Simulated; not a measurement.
# Pd(100) / 4.5 Å / 7 layers Rh(100) / 4.5 Å / Pd(100): current against voltage, part 2 of 2

Aim: the current through Pd(100) / 4.5 Å / 7 layers Rh(100) / 4.5 Å / Pd(100) against voltage, with the density solved under bias.

unnamed code; plane-wave DFT, PBE, PAW files; density and current solved under bias between two reservoirs (Landauer), atoms on ideal sites; PAW set soft_1.

So far. Step 2 (With a voltage probe of 100 meV): The biased cycles converged, and the potential of a lead differs from one period to the next by at most 41 meV, within some hundredths of an eV as wanted.

**3. Coherent transport alone**

The probe is taken away, which leaves coherent transport: elastic scattering and the film's resonances stay, the loss of phase and energy in the film goes, and states bound in the film are filled by rule, by the side they lie on.

input.yaml

```yaml
crystal:
  lattice:
    - [2.7505039575, 0.0, 0.0]
    - [0.0, 2.7505039575, 0.0]
    - [0.0, 0.0, 80.5839629381]
  atoms:
    - { symbol: Pd, position: [0.0, 0.0, 0.086865919] }
    - { symbol: Pd, position: [0.5, 0.5, 0.1110009942] }
    - { symbol: Pd, position: [0.0, 0.0, 0.1351360693] }
    - { symbol: Pd, position: [0.5, 0.5, 0.1592711444] }
    - { symbol: Pd, position: [0.0, 0.0, 0.1834062196] }
    - { symbol: Pd, position: [0.5, 0.5, 0.2075412947] }
    - { symbol: Pd, position: [0.0, 0.0, 0.2316763698] }
    - { symbol: Pd, position: [0.5, 0.5, 0.255811445] }
    - { symbol: Pd, position: [0.0, 0.0, 0.2799465201] }
    - { symbol: Pd, position: [0.5, 0.5, 0.3040815952] }
    - { symbol: Pd, position: [0.0, 0.0, 0.3282166704] }
    - { symbol: Pd, position: [0.5, 0.5, 0.3523517455] }
    - { symbol: Pd, position: [0.0, 0.0, 0.3764868206] }
    - { symbol: Rh, position: [0.5, 0.5, 0.4323291971] }
    - { symbol: Rh, position: [0.0, 0.0, 0.4548861314] }
    - { symbol: Rh, position: [0.5, 0.5, 0.4774430657] }
    - { symbol: Rh, position: [0.0, 0.0, 0.5] }
    - { symbol: Rh, position: [0.5, 0.5, 0.5225569343] }
    - { symbol: Rh, position: [0.0, 0.0, 0.5451138686] }
    - { symbol: Rh, position: [0.5, 0.5, 0.5676708029] }
    - { symbol: Pd, position: [0.0, 0.0, 0.6235131794] }
    - { symbol: Pd, position: [0.5, 0.5, 0.6476482545] }
    - { symbol: Pd, position: [0.0, 0.0, 0.6717833296] }
    - { symbol: Pd, position: [0.5, 0.5, 0.6959184048] }
    - { symbol: Pd, position: [0.0, 0.0, 0.7200534799] }
    - { symbol: Pd, position: [0.5, 0.5, 0.744188555] }
    - { symbol: Pd, position: [0.0, 0.0, 0.7683236302] }
    - { symbol: Pd, position: [0.5, 0.5, 0.7924587053] }
    - { symbol: Pd, position: [0.0, 0.0, 0.8165937804] }
    - { symbol: Pd, position: [0.5, 0.5, 0.8407288556] }
    - { symbol: Pd, position: [0.0, 0.0, 0.8648639307] }
    - { symbol: Pd, position: [0.5, 0.5, 0.8889990058] }
    - { symbol: Pd, position: [0.0, 0.0, 0.913134081] }
kpoints:
  mp_grid: { grid: [7, 7, 1] }
hamiltonian:
  xc: pbe
  pseudopotentials: { kind: paw, paw: { folder: soft_1 } }
scf:
  occupations: { method: fermi_dirac, width: 0.1 }
  max_iter: 80
output:
  current_voltage:
    leads: [[5, 7], [25, 27]]
    bias: [0.5]
    kmesh: [14, 14]
    de: 0.036
    electrode_ends: [12, 20]
  write_potential: true
  write_density: true
  volumetric_format: npy
```

Run with:

```
$ dft run input.yaml --threads 4 --pin off --max-ram 15360MiB --backend cpu --events-out ev --progress --plain --runs-dir out
```

Numbers of over 12 decimals in the logs are rounded to 6 here.

Output:

```text
[...]
Crystal: 33 atoms, lattice volume = 609.640 Å³
Basis set: ecut = 420 eV, 12169 PW (Γ)
Bands: 353, of which v1, the nominal top of the filled ones, is band 294 counted from 1 (293 counted from 0)
Symmetry: 16 space group operations
[...]
k-points: 10 of 49
[...]
SCF iter   1: F=—  HF=-226173.690701 eV  |F-HF|=—  |Δ(HF+E_count)|=         —  Δρ=1.97e-1  dr2=1.88e4  ethr=3.10e-3  ⟨swp⟩=5.9  Hψ=13878  notcnv=0  defer=129
[...]
SCF iter  17: F=-226112.010052 eV  HF=-226112.010052 eV  |F-HF|=4.11e-8  |Δ(HF+E_count)|=   5.94e-9  Δρ=1.55e-6  dr2=4.34e-8  ethr=1.70e-11  ⟨swp⟩=12.7  Hψ=12532  notcnv=0
SCF 1 converged in 17 iterations: F = -226112.010052 eV  dr2 = 4.34e-8
[...]
bias +0 V, iteration  1: dr2 4.99e-1 eV, mean Fermi level 14.8337 eV
bias +0 V, iteration  2: dr2 2.57e-2 eV, mean Fermi level 14.8323 eV
bias +0 V, iteration  3: dr2 7.10e-3 eV, mean Fermi level 14.8338 eV
bias +0 V, iteration  4: dr2 9.69e-4 eV, mean Fermi level 14.8333 eV
bias +0 V, iteration  5: dr2 2.68e-4 eV, mean Fermi level 14.8336 eV
bias +0 V, iteration  6: dr2 1.62e-5 eV, mean Fermi level 14.8337 eV
bias +0 V, iteration  7: dr2 5.24e-6 eV, mean Fermi level 14.8336 eV
bias +0 V, iteration  8: dr2 7.73e-7 eV, mean Fermi level 14.8336 eV
bias +0 V, iteration  9: dr2 1.55e-7 eV, mean Fermi level 14.8336 eV
bias +0 V, iteration 10: dr2 3.08e-8 eV, mean Fermi level 14.8336 eV
bias +0.5 V, iteration  1: dr2 4.00e3 eV, mean Fermi level 14.8899 eV
bias +0.5 V, iteration  2: dr2 9.33e2 eV, mean Fermi level 14.8308 eV
bias +0.5 V, iteration  3: dr2 1.52e1 eV, mean Fermi level 14.8317 eV
bias +0.5 V, iteration  4: dr2 5.62e0 eV, mean Fermi level 14.8266 eV
bias +0.5 V, iteration  5: dr2 4.02e-1 eV, mean Fermi level 14.8238 eV
bias +0.5 V, iteration  6: dr2 3.28e-1 eV, mean Fermi level 14.8243 eV
bias +0.5 V, iteration  7: dr2 4.18e-2 eV, mean Fermi level 14.8247 eV
bias +0.5 V, iteration  8: dr2 3.46e-3 eV, mean Fermi level 14.8249 eV
bias +0.5 V, iteration  9: dr2 1.23e-3 eV, mean Fermi level 14.8244 eV
bias +0.5 V, iteration 10: dr2 1.09e-4 eV, mean Fermi level 14.8243 eV
bias +0.5 V, iteration 11: dr2 7.58e-6 eV, mean Fermi level 14.8245 eV
bias +0.5 V, iteration 12: dr2 5.01e-6 eV, mean Fermi level 14.8245 eV
bias +0.5 V, iteration 13: dr2 3.52e-6 eV, mean Fermi level 14.8245 eV
bias +0.5 V, iteration 14: dr2 3.12e-7 eV, mean Fermi level 14.8245 eV
bias +0.5 V, iteration 15: dr2 3.69e-7 eV, mean Fermi level 14.8245 eV
bias +0.5 V, iteration 16: dr2 4.25e-8 eV, mean Fermi level 14.8245 eV
transmission: 245 of 2448 steps passed
transmission: 490 of 2448 steps passed
[...]
transmission: 2448 of 2448 steps passed
[...]
SCF converged after 17 iterations
Free energy (F): -226112.010052 eV
[...]
Internal energy: -226110.023409 eV  (E = F + TS)
E sigma→0 (E₀):  -226111.016731 eV
Entropy (-TS):   -1.986643 eV (-60.201 meV/atom)
Fermi energy:    14.830542 eV
[...]
--- Band table (eV; the first three rows and the last of 10) ---
  k-point 0: bands = [... 290 lower, 14.4991, 14.4991, 14.5882, 14.6052, 14.6052, 14.6940, 14.6940, 14.7441, ... 55 higher]
  k-point 1: bands = [... 290 lower, 14.2691, 14.2987, 14.4275, 14.4275, 14.5029, 14.5029, 14.5282, 14.5940, ... 55 higher]
  k-point 2: bands = [... 290 lower, 14.4239, 14.4408, 14.5644, 14.5644, 14.6159, 14.6159, 14.6221, 14.6952, ... 55 higher]
  k-point 9: bands = [... 290 lower, 15.2127, 15.2546, 15.2597, 15.2986, 15.4844, 15.7632, 15.9402, 17.2711, ... 55 higher]
--- Current–voltage curve ---
[...]
electrodes : end at 30.34 and 50.25 Å
  density    : 391 bands, filled at a thermal energy of 1.000e-1 eV; current at 300 K
[...]
At 0 V the conductance is 8.1103e-6 S, 1.0720e14 S/m².
  At 0.5 V, more electrons lie in bound states, which couple to no lead and are filled by their side, than have moved since 0 V: before a thin film that holds them the field can be low. See output.current_voltage.electrode_ends.
```

Wall time 28 min (4 threads of Arm Neoverse N1, shared host); peak memory 6.4 GiB.

Numbers from this step:

* conductance at 0 V: 1.07e14 S/m²
* conductance at 0 V per cell: 0.1047 G₀
* current at 0.5 V: 3.86e-6 A
* voltage drop at 0.5 V: 0.4895 V
* I/V at the lowest positive bias, per cell: 0.09958 G₀

Cell area 7.565 Å². Table of current through one cell, I by bias:

```
bias (V)  current through one cell, I (μA)
   0.000                                 0
   0.500                              3.86
```

Curves for up to five of the biases; the window between the two Fermi levels is ±V/2. Transmission per spin, zone mean against energy, zero at the mean Fermi level; read off at these points:

```
energy (eV)     0 V   0.5 V
     -0.540       -   0.145
     -0.504       -   0.117
     -0.468       -   0.109
     -0.432       -   0.118
     -0.396       -   0.118
     -0.360       -   0.124
     -0.324       -   0.133
     -0.288  0.0763   0.127
     -0.252   0.110  0.0844
     -0.216   0.186  0.0986
     -0.180   0.177   0.124
     -0.144   0.106   0.155
     -0.108  0.0480  0.0978
     -0.072   0.128  0.0488
     -0.036   0.122  0.0541
      0.000   0.106   0.115
      0.036   0.104   0.112
      0.072   0.113   0.115
      0.108  0.0785   0.118
      0.144  0.0735   0.101
      0.180  0.0802  0.0736
      0.216   0.105   0.106
      0.252   0.151  0.0882
      0.288   0.163   0.117
      0.324       -   0.194
      0.360       -   0.145
      0.396       -   0.101
      0.432       -  0.0763
      0.468       -   0.118
      0.504       -  0.0467
      0.540       -  0.0688
```

The open channels of the leads at 0 V, zone mean by energy, zero at the Fermi level:

```
energy (eV)  channels left  channels right
     -0.288           2.24            2.24
     -0.252           2.27            2.27
     -0.216           2.51            2.51
     -0.180           2.41            2.41
     -0.144           2.37            2.37
     -0.108           2.24            2.24
     -0.072           2.10            2.10
     -0.036           1.82            1.82
      0.000           1.47            1.47
      0.036           1.19            1.19
      0.072           1.07            1.07
      0.108           1.01            1.01
      0.144           1.05            1.05
      0.180           1.05            1.05
      0.216          0.781           0.781
      0.252          0.801           0.801
      0.288          0.658           0.658
```

Hartree potential energy less that at 0 V, planar mean, 0.5 V against z:

```
z (Å)  Hartree potential energy less that at 0 V, planar mean, 0.5 V (eV)
  0.0                                                             -0.0071
  2.5                                                               0.107
  5.0                                                               0.216
  7.5                                                               0.240
 10.0                                                               0.240
 12.5                                                               0.240
 15.0                                                               0.239
 17.5                                                               0.235
 20.0                                                               0.234
 22.5                                                               0.237
 25.0                                                               0.236
 27.5                                                               0.234
 30.0                                                               0.232
 32.5                                                               0.142
 35.0                                                              0.0493
 37.5                                                              0.0550
 40.0                                                              0.0361
 42.5                                                              0.0185
 45.0                                                             0.00298
 47.5                                                             -0.0353
 50.0                                                              -0.253
 52.5                                                              -0.255
 55.0                                                              -0.253
 57.5                                                              -0.253
 60.0                                                              -0.257
 62.5                                                              -0.254
 65.0                                                              -0.254
 67.5                                                              -0.257
 70.0                                                              -0.259
 72.5                                                              -0.259
 75.0                                                              -0.250
 77.5                                                              -0.148
 80.0                                                             -0.0337
```

The conductance at 0 V is 1.1e14 S/m², 14 % over the 9.4e13 S/m² of the last finished run.

**4. What came out**

| Quantity | Value |
| --- | --- |
| conductance at 0 V, with the probe | 9.4e13 S/m² |
| current density at 0.5 V, with the probe | 5.01e13 A/m² |
| voltage drop at 0.5 V, with the probe | 0.488 V |

With the voltage probe the junction passes 5.0e13 A/m² at 0.5 V and has a conductance of 9.4e13 S/m² at 0 V. With 0.092 G0 per surface cell the junction lies between tunnelling and contact. 97.7 % of the bias falls between the cuts in the two leads at 0.5 V, the rest at the reservoirs. On every other k-point the current with the probe differs by up to 8.9 % (at 0.5 V), a sign, though no proof, that the mesh serves. On every other k-point the current without the probe differs by up to 14 % (at 0.5 V), so the mesh isn't converged. With the voltage probe the current at 0.5 V is 0.982 times that of coherent transport alone, a difference no larger than the currents' own change on the half mesh. Rh(100) is stretched by 2.3 % in plane to fit Pd(100), at its own atomic volume.

[Logs are printed without paths, hosts, clocks, repeated set-up lines and the standing remarks that a program may print on its own settings, such as how far it seeks lower states.]

[Hosts, paths, dates, database ids (printed as entryN), source tags and the programs' standing remarks are cut or masked in the printed files.]
